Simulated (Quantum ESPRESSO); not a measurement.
**ThGeS (I4/mmm): the S K absorption edge**

What does one-electron theory with a core hole give for the S K edge of ThGeS (I4/mmm)?

Calculated with Quantum ESPRESSO 7.5; X-ray absorption near-edge structure, plane-wave PAW LDA, one-electron final states by a Lanczos continued fraction, without spin-orbit coupling.

## Step 1: The structure

The structure is tetragonal, space group I4/mmm (No. 139). The conventional cell has a = 3.941 Å, b = 3.941 Å, c = 17.140 Å, α = 90.00°, β = 90.00°, γ = 90.00°. Th has 5 S at 2.91 to 2.95 Å and 4 Ge at 3.10 Å nearest. Nearest to Ge lie 4 Ge at 2.79 Å and 4 Th at 3.10 Å. Nearest to S lie 5 Th at 2.91 to 2.95 Å. Farther neighbours and most contacts between anions are not listed.

Structure file:

```cif
data_structure
_symmetry_space_group_name_H-M 'I4/mmm'
_symmetry_Int_Tables_number 139
_cell_length_a 3.9411
_cell_length_b 3.9411
_cell_length_c 17.1395
_cell_angle_alpha 90.000
_cell_angle_beta 90.000
_cell_angle_gamma 90.000
_cell_volume 266.22
loop_
_atom_site_label
_atom_site_type_symbol
_atom_site_symmetry_multiplicity
_atom_site_Wyckoff_symbol
_atom_site_fract_x
_atom_site_fract_y
_atom_site_fract_z
_atom_site_occupancy
Th1 Th 4 e 0.50000 0.50000 0.36060 1
Ge1 Ge 4 c 0.50000 0.00000 0.00000 1
S1 S 4 e 0.50000 0.50000 0.18870 1
```

## Step 2: The field without a hole

A plain self-consistent run shows whether there is a gap, which decides the set-up of the core-hole run.

The PAW data sets are made with ld1.x, with reconstruction data.

scf.in

```
&control
   calculation='scf', prefix='x', pseudo_dir='../pp', outdir='tmp', tprnfor=.true.
/
&system
   ibrav=0, nat=6, ntyp=4, nbnd=27
   ecutwfc=88, ecutrho=490
   occupations='smearing', smearing='mv', degauss=0.015
/
&electrons
   conv_thr=6.0e-08, electron_maxstep=120
   mixing_beta=0.5
/
ATOMIC_SPECIES
Th 1.0 Th.lda-spfn-kjpaw.UPF
Ge 1.0 Ge.lda-n-kjpaw.UPF
S3 1.0 S.lda-nl-kjpaw.UPF
S 1.0 S.lda-nl-kjpaw.UPF
CELL_PARAMETERS angstrom
  -1.97055000 1.97055000 8.56975000
  1.97055000 -1.97055000 8.56975000
  1.97055000 1.97055000 -8.56975000
ATOMIC_POSITIONS crystal
Th   0.86060000 0.86060000 0.00000000
Th   0.13940000 0.13940000 0.00000000
Ge   0.00000000 0.50000000 0.50000000
Ge   0.50000000 0.00000000 0.50000000
S3   0.68870000 0.68870000 0.00000000
S    0.31130000 0.31130000 0.00000000
K_POINTS automatic
10 10 10 0 0 0
```

Started as:

```sh
OMP_NUM_THREADS=1 mpirun --oversubscribe --bind-to none -np 16 pw.x -nk 16 -in scf.in > scf.out
```

The program printed:

```text
     [... banner and references ...]
using ibrav=0 with symmetry is DISCOURAGED, use correct ibrav instead

     G-vector sticks info
     --------------------

     Using Slab Decomposition

     bravais-lattice index     =            0
     lattice parameter (alat)  =      17.0292  a.u.
     unit-cell volume          =     898.2550 (a.u.)^3
     number of atoms/cell      =            6
     number of atomic types    =            4
     number of electrons       =        44.00
     number of Kohn-Sham states=           27
     kinetic-energy cutoff     =      88.0000  Ry
     charge density cutoff     =     490.0000  Ry
     scf convergence threshold =      6.0E-08
     mixing beta               =       0.5000
     number of iterations used =            8  plain     mixing
     Exchange-correlation= SLA  PZ   NOGX NOGC
                           (   1   1   0   0   0   0   0)

     celldm(1)=  17.029227  celldm(2)=   0.000000  celldm(3)=   0.000000
     celldm(4)=   0.000000  celldm(5)=   0.000000  celldm(6)=   0.000000

     crystal axes: (cart. coord. in units of alat)
               a(1) = (  -0.218671   0.218671   0.950982 )
               a(2) = (   0.218671  -0.218671   0.950982 )
               a(3) = (   0.218671   0.218671  -0.950982 )

     reciprocal axes: (cart. coord. in units 2 pi/alat)
               b(1) = ( -0.000000  2.286539  0.525773 )
               b(2) = (  2.286539 -0.000000  0.525773 )
               b(3) = (  2.286539  2.286539  0.000000 )

     PseudoPot. #1 for Th:     Pseudo is Projector augmented-wave + core cor, Zval = 12.0

     PseudoPot. #2 for Ge:     Pseudo is Projector augmented-wave + core cor, Zval =  4.0

     ../pp/S.lda-nl-kjpaw.UPF
     Pseudo is Projector augmented-wave + core cor, Zval =  6.0
     Shape of augmentation charge: PSQ
     Using radial grid of 1151 points,  4 beta functions with:
                l(1) =   0
                l(2) =   0
                l(3) =   1
                l(4) =   1
     Q(r) pseudized with 0 coefficients

     ../pp/S.lda-nl-kjpaw.UPF
     Pseudo is Projector augmented-wave + core cor, Zval =  6.0
     Shape of augmentation charge: PSQ
     Using radial grid of 1151 points,  4 beta functions with:
                l(1) =   0
                l(2) =   0
                l(3) =   1
                l(4) =   1
     Q(r) pseudized with 0 coefficients

     atomic species   valence    mass     pseudopotential
     Th               12.00     1.00000     Th( 1.00)
     Ge                4.00     1.00000     Ge( 1.00)
     S3                6.00     1.00000     S ( 1.00)
     S                 6.00     1.00000     S ( 1.00)

      8 Sym. Ops. (no inversion) found

   Cartesian axes

     site n.     atom                  positions (alat units)
         1        Th     tau(   1) = (  -0.0000000   0.0000000   1.6368294  )
         2        Th     tau(   2) = (  -0.0000000   0.0000000   0.2651337  )
         3        Ge     tau(   3) = (   0.2186711   0.0000000   0.0000000  )
         4        Ge     tau(   4) = (   0.0000000   0.2186711   0.0000000  )
         5        S3     tau(   5) = (  -0.0000000   0.0000000   1.3098820  )
         6        S      tau(   6) = (  -0.0000000   0.0000000   0.5920811  )

     number of k points=   102  Marzari-Vanderbilt smearing, width (Ry)=  0.0150

     Number of k-points >= 100: set verbosity='high' to print them.

     Dense  grid:   164471 G-vectors     FFT dimensions: ( 120, 120, 120)

     Smooth grid:   100329 G-vectors     FFT dimensions: ( 108, 108, 108)

     Initial potential from superposition of free atoms

     starting charge      43.9858, renormalised to      44.0000
     Starting wfcs are   50 randomized atomic wfcs
     Checking if some PAW data can be deallocated...

     per-process dynamical memory:   277.6 Mb

     Self-consistent Calculation

     iteration #  1     ecut=    88.00 Ry     beta= 0.50
     Davidson diagonalization with overlap
     ethr =  1.00E-02,  avg # of iterations =  2.9

     total energy              =   -2323.68759348 Ry
     estimated scf accuracy    <       0.66196759 Ry

     iteration #  2     ecut=    88.00 Ry     beta= 0.50
     Davidson diagonalization with overlap
     ethr =  1.50E-03,  avg # of iterations =  4.8

     total energy              =   -2323.72533165 Ry
     estimated scf accuracy    <       0.83566976 Ry

     iteration #  3     ecut=    88.00 Ry     beta= 0.50
     Davidson diagonalization with overlap
     ethr =  1.50E-03,  avg # of iterations =  2.8

     total energy              =   -2323.90431249 Ry
     estimated scf accuracy    <       0.17236626 Ry

     iteration #  4     ecut=    88.00 Ry     beta= 0.50
     Davidson diagonalization with overlap
     ethr =  3.92E-04,  avg # of iterations =  2.2

     total energy              =   -2323.92169356 Ry
     estimated scf accuracy    <       0.00902925 Ry

     iteration #  5     ecut=    88.00 Ry     beta= 0.50
     Davidson diagonalization with overlap
     c_bands:  1 eigenvalues not converged
     ethr =  2.05E-05,  avg # of iterations = 17.5

     total energy              =   -2323.92864442 Ry
     estimated scf accuracy    <       0.00753378 Ry

[...]
c_bands:  1 eigenvalues not converged
[...]
total energy              =   -2323.92935314 Ry
[...]
iteration # 12     ecut=    88.00 Ry     beta= 0.50
     Davidson diagonalization with overlap
     ethr =  1.67E-09,  avg # of iterations =  7.1

     total energy              =   -2323.92935308 Ry
     estimated scf accuracy    <       0.00000179 Ry

     iteration # 13     ecut=    88.00 Ry     beta= 0.50
     Davidson diagonalization with overlap
     ethr =  1.67E-09,  avg # of iterations =  5.1

     total energy              =   -2323.92935332 Ry
     estimated scf accuracy    <       0.00000006 Ry

     iteration # 14     ecut=    88.00 Ry     beta= 0.50
     Davidson diagonalization with overlap
     ethr =  1.38E-10,  avg # of iterations =  7.3

     End of self-consistent calculation

     Number of k-points >= 100: set verbosity='high' to print the bands.

     the Fermi energy is    11.7211 ev

!    total energy              =   -2323.92935334 Ry
     total all-electron energy =   -115715.258159 Ry
     estimated scf accuracy    <       0.00000003 Ry
     smearing contrib. (-TS)   =      -0.00002605 Ry
     internal energy E=F+TS    =   -2323.92932728 Ry

     The total energy is F=E-TS. E is the sum of the following terms:
     one-electron contribution =      11.69711370 Ry
     hartree contribution      =      22.17090691 Ry
     xc contribution           =    -213.48275625 Ry
     ewald contribution        =    -190.51190734 Ry
     one-center paw contrib.   =   -1953.80268430 Ry

     convergence has been achieved in  14 iterations

     Forces acting on atoms (cartesian axes, Ry/au):

     atom    1 type  1   force =    -0.00000000   -0.00000000   -0.00807216
     atom    2 type  1   force =    -0.00000000   -0.00000000    0.00806019
     atom    3 type  2   force =     0.00000000    0.00000000    0.00002471
     atom    4 type  2   force =     0.00000000    0.00000000    0.00002471
     atom    5 type  3   force =    -0.00000000   -0.00000000   -0.00618495
     atom    6 type  4   force =    -0.00000000   -0.00000000    0.00614751

     Total force =     0.014359     Total SCF correction =     0.000283

     XML data file, charge density, pseudopotentials, collected wavefunctions

=------------------------------------------------------------------------------=
   JOB DONE.
=------------------------------------------------------------------------------=
```

The job ended after 6.2 min (16 MPI ranks of Arm Neoverse V2, shared host; peak memory 0.43 GiB; 1.7 h of CPU time).

Absorbing atoms carry a label of their own (element plus a letter or digit), as the spectrum program needs them as separate species.

The mesh shows no gap, so the system is treated as a metal and the core electron is put at the Fermi level (neutral cell).

## Step 3: Spectrum without a core hole, 

This cheap baseline ignores the attraction of the hole: it shows the absorber's empty states as they are in the ground state.

xspectra.in

```
&input_xspectra
   calculation='xanes_dipole', edge='K'
   prefix='x', outdir='tmp', xiabs=3, xe0=11.7211
   xonly_plot=.false., x_save_file='xanes.sav'
   xniter=3000, xcheck_conv=20, xerror=0.005
   xcoordcrys=.false., xepsilon(1)=1, xepsilon(2)=0, xepsilon(3)=0
/
&plot
   xnepoint=413, xemin=-10, xemax=45, terminator=.true., cut_occ_states=.true.
   xgamma=0.4
/
&pseudos
   filecore='../S.wfc'
/
&cut_occ
   cut_desmooth=0.1, cut_stepl=0.05, cut_stepu=0.05, cut_ierror=1e-5
/
10 10 10 0 0 0
```

Started as:

```sh
OMP_NUM_THREADS=1 mpirun --oversubscribe --bind-to none -np 16 xspectra.x -nk 16 -in xspectra.in > xspectra.out
```

The program printed:

```text
     [... banner and references ...]
Reading input_file

     calculation: xanes_dipole

     xepsilon  [cartesian coordinates]:   1.000000   0.000000   0.000000

     xonly_plot: FALSE
        => complete calculation: Lanczos + spectrum plot

     filecore (core-wavefunction file): ../S.wfc

     main plot parameters:
        cut_occ_states: TRUE
        gamma_mode:  constant
        -> using xgamma [eV]:  0.40
        xemin [eV]: -10.00
        xemax [eV]:  45.00
        xnepoint:  413
        xe0 [eV]:  11.721100 (energy zero read in input file)

[...]
|-------------------------------------------------------------
 okvan= T
        |   Norm of the initial Lanczos vector: 0.19074368E-01
[...]
!   => CONVERGED at iter    660 with error=  0.00358877
        |-------------------------------------------------------------
     [... 28 further k-points ...]
        ! k-point #    31:  ( 0.6860,  0.0000,  0.1577),  0.0020,   1
        |-------------------------------------------------------------
 okvan= T
        |   Norm of the initial Lanczos vector: 0.19074377E-01
[...]
|   Estimated error at iter    160:   0.19611017
        |   Estimated error at iter    180:   0.11255424
```

Elapsed: 22 min, on 16 MPI ranks; peak memory 0.05 GiB.

The run was cut off at its time limit.

The time allowed ran out, so this step gives no result.

## Step 4: Reference energy of the supercell

The photon energy needs a difference of total energies, so the cell and mesh of the coming hole run are first run without a hole.

scf.in

```
&control
   calculation='scf', prefix='x', pseudo_dir='../pp', outdir='tmp', tprnfor=.true.
/
&system
   ibrav=0, nat=12, ntyp=3, nbnd=54
   ecutwfc=88, ecutrho=490
   occupations='smearing', smearing='mv', degauss=0.015
/
&electrons
   conv_thr=1.2e-07, electron_maxstep=120
   mixing_beta=0.5
/
ATOMIC_SPECIES
Th 1.0 Th.lda-spfn-kjpaw.UPF
Ge 1.0 Ge.lda-n-kjpaw.UPF
S 1.0 S.lda-nl-kjpaw.UPF
CELL_PARAMETERS angstrom
  3.94110000 -3.94110000 0.00000000
  3.94110000 3.94110000 0.00000000
  -1.97055000 1.97055000 8.56975000
ATOMIC_POSITIONS crystal
Th   0.86060000 0.00000000 0.72120000
Th   0.36060000 0.50000000 0.72120000
Th   0.13940000 0.00000000 0.27880000
Th   0.63940000 0.50000000 0.27880000
Ge   0.25000000 0.25000000 0.00000000
Ge   0.75000000 0.75000000 0.00000000
Ge   0.75000000 0.25000000 0.00000000
Ge   0.25000000 0.75000000 0.00000000
S    0.68870000 0.00000000 0.37740000
S    0.18870000 0.50000000 0.37740000
S    0.31130000 0.00000000 0.62260000
S    0.81130000 0.50000000 0.62260000
K_POINTS automatic
5 5 5 0 0 0
```

Started as:

```sh
OMP_NUM_THREADS=1 mpirun --oversubscribe --bind-to none -np 16 pw.x -nk 16 -in scf.in > scf.out
```

The program printed:

```text
     [... banner and references ...]
[banner, memory and clock lines left out]
Found identity + (  0.5000 -0.5000  0.0000) symmetry
     This is a supercell, fractional translations are disabled
     using ibrav=0 with symmetry is DISCOURAGED, use correct ibrav instead

     G-vector sticks info

     bravais-lattice index     =            0
     lattice parameter (alat)  =      10.5325  a.u.
     unit-cell volume          =    1796.5101 (a.u.)^3
[...]
atom    1 type  1   force =     0.00000000    0.00000000   -0.00818618
     atom    2 type  1   force =     0.00000000    0.00000000   -0.00818069
     atom    3 type  1   force =     0.00000000    0.00000000    0.00818618
[...]
atom   11 type  3   force =     0.00000000    0.00000000    0.00597674
     atom   12 type  3   force =     0.00000000    0.00000000    0.00597217

     Total force =     0.020265     Total SCF correction =     0.000235

     XML data file, charge density, pseudopotentials, collected wavefunctions
[key lines of the parts left out:]
!    total energy              =   -4647.86021332 Ry
the Fermi energy is    11.7109 ev
convergence has been achieved in  13 iterations
```

It took 1.8 min on 16 MPI ranks; peak memory 0.57 GiB; 29 min of CPU time.

Reference energy: -3148772.605 eV with the cores included.

## Step 5: The atom with a core hole

The frozen core must hold the hole, so the absorber gets a data set of its own.

S.lda-nl-kjpaw-1sch.ld1.in

```
&input
   title='S', zed=16., rel=1, iswitch=3, dft='PZ',
   config='1s1 2s2 2p6 3s2 3p5 3d-1'
/
&inputp
   file_pseudopw='S.lda-nl-kjpaw-1sch.UPF', author='',
   lpaw=.true.,
   pseudotype=3,
   lloc=2,
   which_augfun='PSQ',
   rmatch_augfun_nc=.true.,
   nlcc=.true.,
   new_core_ps=.true.,
   rcore=1.5,
   tm=.true.,
   zval=7,
   lgipaw_reconstruction=.true., use_paw_as_gipaw=.true.
/
5
3S  1  0  2.00  0.00  1.50  1.70  0.0
3S  1  0  0.00  6.00  1.50  1.70  0.0
3P  2  1  5.00  0.00  1.50  1.70  0.0
3P  2  1  0.00  3.00  1.50  1.70  0.0
3D  3  2  0.00  1.50  1.60  1.60  0.0
```

Started as:

```sh
ld1.x < S.lda-nl-kjpaw-1sch.ld1.in > S.lda-nl-kjpaw-1sch.ld1.out
```

The program printed:

```text
     [... banner and references ...]
PAW data will be used for GIPAW calculation
     --------------------------- All-electron run ----------------------------

     S
     scalar relativistic calculation

     atomic number is 16.00
     dft =PZ   lsd =0 sic =0 latt =0  beta=0.20 tr2=1.0E-14
     Exchange-correlation= PZ
                           (   1   1   0   0   0   0   0)
     mesh =1151 r(mesh) =  99.72449 a.u. xmin = -7.00 dx = 0.01250
     1 Ry =  13.60569312 eV, c = 137.03599908

     n l     nl                  e(Ry)          e(Ha)          e(eV)
     1 0     1S 1( 1.00)      -188.2481       -94.1240     -2561.2453
     2 0     2S 1( 2.00)       -17.7543        -8.8771      -241.5591
     2 1     2P 1( 6.00)       -14.1126        -7.0563      -192.0117
[...]
final scf error:  5.9E-15 reached in  31 iterations

     Etot =    -614.015646 Ry,    -307.007823 Ha,   -8354.108453 eV

     Ekin =     615.127413 Ry,     307.563707 Ha,    8369.234816 eV
     Encl =   -1500.848416 Ry,    -750.424208 Ha,  -20420.082973 eV
     Eh   =     312.508739 Ry,     156.254369 Ha,    4251.897998 eV
     Exc  =     -40.803382 Ry,     -20.401691 Ha,    -555.158293 eV

     normalization and overlap integrals

     s(1S/1S) =  1.000000  <r> =   0.0954  <r2> =    0.0122  r(max) =   0.0625
     s(1S/2S) = -0.001135
     s(1S/3S) = -0.000363
     s(2S/2S) =  1.000000  <r> =   0.4577  <r2> =    0.2488  r(max) =   0.3734
     s(2S/3S) = -0.000195
     s(2P/2P) =  1.000000  <r> =   0.4094  <r2> =    0.2087  r(max) =   0.3019
     s(2P/3P) = -0.000144
     s(3S/3S) =  1.000000  <r> =   1.5705  <r2> =    2.8774  r(max) =   1.3033
     s(3P/3P) =  1.000000  <r> =   1.8394  <r2> =    4.0846  r(max) =   1.4225

[...]
final scf error:  5.9E-15 reached in  31 iterations

     Etot =    -614.015646 Ry,    -307.007823 Ha,   -8354.108453 eV

     Ekin =     615.127413 Ry,     307.563707 Ha,    8369.234816 eV
     Encl =   -1500.848416 Ry,    -750.424208 Ha,  -20420.082973 eV
     Eh   =     312.508739 Ry,     156.254369 Ha,    4251.897998 eV
     Exc  =     -40.803382 Ry,     -20.401691 Ha,    -555.158293 eV

     normalization and overlap integrals

     s(1S/1S) =  1.000000  <r> =   0.0954  <r2> =    0.0122  r(max) =   0.0625
     s(1S/2S) = -0.001135
     s(1S/3S) = -0.000363
     s(2S/2S) =  1.000000  <r> =   0.4577  <r2> =    0.2488  r(max) =   0.3734
     s(2S/3S) = -0.000195
     s(2P/2P) =  1.000000  <r> =   0.4094  <r2> =    0.2087  r(max) =   0.3019
     s(2P/3P) = -0.000144
     s(3S/3S) =  1.000000  <r> =   1.5705  <r2> =    2.8774  r(max) =   1.3033
     s(3P/3P) =  1.000000  <r> =   1.8394  <r2> =    4.0846  r(max) =   1.4225

     ------------------------ End of All-electron run ------------------------

     ---------------------- Testing the pseudopotential ----------------------

     S
     scalar relativistic calculation

     atomic number is 16.00   valence charge is  7.00
     dft = SLA  PZ   NOGX NOGC   lsd =0 sic =0 latt =0  beta=0.20 tr2=1.0E-14
     mesh =1151 r(mesh) =  99.72449 xmin = -7.00 dx = 0.01250

     n l     nl             e AE (Ry)        e PS (Ry)    De AE-PS (Ry)
     1 0     3S   1( 2.00)       -1.45077       -1.45078        0.00000
     2 1     3P   1( 5.00)       -0.64806       -0.64807        0.00000

     eps = 1.5E-17  iter =  4

     Etot =    -614.015646 Ry,    -307.007823 Ha,   -8354.108453 eV
     Etotps =   -63.747696 Ry,     -31.873848 Ha,    -867.331583 eV

     Ekin =      38.094790 Ry,      19.047395 Ha,     518.306018 eV
     Encl =     -86.334792 Ry,     -43.167396 Ha,   -1174.644681 eV
     Ehrt =      25.295685 Ry,      12.647842 Ha,     344.165322 eV
     Ecxc =     -40.803378 Ry,     -20.401689 Ha,    -555.158243 eV
     (Ecc =      -0.176558 Ry,      -0.088279 Ha,      -2.402190 eV)

     ---------------------- End of pseudopotential test ----------------------
```

Wall time 0.66 s (1 MPI rank); peak memory 0.12 GiB.

Removing the core electron and adding it to the valence shell costs the free atom 2471.4 eV.

[end of part 1 of 2]

[Banner, clock and machine lines of the logs are left out without a mark of their own.]

[Logs are printed without paths, hosts, clocks, repeated set-up lines and the standing remarks that a program may print on its own settings, such as how far it seeks lower states.]

[Hosts, paths, dates, database ids (printed as entryN), source tags and the programs' standing remarks are cut or masked in the printed files.]

[Lists of maxima count a maximum above −3 eV only where it reaches 4 % of the highest in the window and stands out from its surroundings by 2 % of it (1.5 % where it reaches 55 %); shoulders and weaker maxima are passed over, and of the rest the first, up to two pre-edge ones and the few strongest are named.]
